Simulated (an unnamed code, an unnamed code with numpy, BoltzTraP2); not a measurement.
# BeCdO2 (invented, CuAu-ordered zincblende type): |S| of holes against n = N_ionised, fitted and tested on a withheld row

System: BeCdO2 (invented, CuAu-ordered zincblende type), 1 Be, 1 Cd and 2 O in the cell, space group P-4m2. Cell as run: a = 3.016, b = 3.016, c = 4.852 Å, angles 90.0, 90.0, 90.0°, 4 atoms. From the study “What limits the mobility in BeCdO2 (invented, CuAu-ordered zincblende type)”.

Method: DFT PBE, scalar-relativistic, plane waves, PAW (unnamed code). Settings shared by all rows: cutoff 420 eV. The relaxation-time mobilities include in-scattering, computed again from the inputs after a first pass without it. The continuum model cannot tell whether a carrier traps itself on a few atoms, as holes do in many halides and oxides. Two models stand side by side: the polaron model dresses the carrier and counts polar modes alone, while the relaxation-time model keeps the bare mass and adds acoustic and impurity scattering, so their mobilities need not agree. Hellwarth's formula also reads low where kT is well under the phonon energy, by about 3kT/2ħω. These are closed-form models on parabolic, isotropic bands, good for trends.

Parabolic valleys; elastic rates added, polar scattering with in-scattering (Rode's ladder).

The table, with one value held back:

```
n = N_ionised (cm⁻³)  |S| of holes (μV/K)
            1.000e15                 1222
            1.000e16                 1024
            1.000e17                  827
            1.000e18                  634
            1.000e19                  445
            1.000e20                    ?
```

Q: Choose a law, fit it, and give the withheld |S| of holes (n = N_ionised = 1.000e20 cm⁻³).

**Law.** For a non-degenerate semiconductor the Seebeck coefficient moves by (k/e) ln 10 = 198 μV/K for each decade of carriers, a straight line in log10 n. Only rows with |S| over 200 μV/K (a picked bound, near the onset of degeneracy) and past any maximum of |S| are used. In symbols, S = c0 + c1 log10 n, with |S| of holes in μV/K.

**Fit.** Least squares on 5 rows: the means are 17 for log10 n and 830.4 for the value; the sums about the means are Sxx = 10 and Sxy = -1944. So c1 = Sxy/Sxx = -194.4 and c0 = 830.4 − c1 × 17 = 4135.2.

```
n = N_ionised (cm⁻³)  log10 n  computed     fit  computed − fit
            1.000e15       15      1222  1219.2             2.8
            1.000e16       16      1024  1024.8            -0.8
            1.000e17       17       827   830.4            -3.4
            1.000e18       18       634   636.0            -2.0
            1.000e19       19       445   441.6             3.4
```

The slope is -194 μV/K a decade, 98 % of the non-degenerate 198.

**Prediction.** At n = N_ionised = 1.000e20 cm⁻³, log10 n = 20, so the law predicts 247.2 μV/K. The computed value is 248 μV/K, 0.8 above the prediction (0.3 % of it). The row lies beyond the fitted rows, so this is an extrapolation. The miss is smaller than the rms residual of the fit, 2.7.

Wall times in the study that this comes from, which may hold more runs than are used here (BeCdO2, 4 atoms), all on 2 threads of AMD EPYC 9R45 (Zen 5), shared host:

| program | run | level | k-mesh | cutoff | dense mesh | runs | wall time |
| --- | --- | --- | --- | --- | --- | --- | --- |
| unnamed code | SCF | PBE | 6×6×4 | 420 eV | – | 1 | 0.44 s |
| unnamed code | cell relaxation | PBE | 6×6×4 | 420 eV | – | 1 | 3.5 s |
| unnamed code | cell relaxation | PBE | 10×10×6 | 420 eV | – | 2 | 5 to 5.6 s each |
| unnamed code | SCF, dense-mesh levels and bands, from a saved state | PBE | 10×10×6 | 420 eV | 20×20×12 | 1 | 6.7 s |
| unnamed code | SCF and states at listed k-points, from a saved state | PBE | 10×10×6 | 420 eV | – | 3 | 1.7 to 3.4 s each |
| BoltzTraP2 | BoltzTraP2 interpolation and integration | PBE | – | – | 20×20×12 | 1 | 2.8 s |
| unnamed code | relaxation of atoms and states at listed k-points | PBE | 8×8×4 | 420 eV | – | 6 | 2.3 to 6.7 s each |
| unnamed code | SCF | PBE | 8×8×4 | 420 eV | – | 2 | 0.5 to 1.4 s each |
| unnamed code | DFPT phonons | PBE | 10×10×6 | 420 eV | – | 1 | 53 s |
| unnamed code | SCF | PBE, spin-orbit | 10×10×6 | 420 eV | – | 1 | 6.3 s |
| unnamed code | SCF, dense-mesh levels and bands, from a saved state | PBE, spin-orbit | 10×10×6 | 420 eV | 16×16×10 | 1 | 24 s |
| unnamed code | SCF and states at listed k-points, from a saved state | PBE, spin-orbit | 10×10×6 | 420 eV | – | 3 | 5.9 to 16 s each |
| BoltzTraP2 | BoltzTraP2 interpolation and integration | PBE, spin-orbit | – | – | 16×16×10 | 1 | 3.7 s |

[Launcher and loader lines and one remark on files are left out of these logs.]

[Logs are printed without paths, hosts, clocks, repeated set-up lines and the standing remarks that a program may print on its own settings, such as how far it seeks lower states.]

[Hosts, paths, dates, database ids (printed as entryN), source tags and the programs' standing remarks are cut or masked in the printed files.]
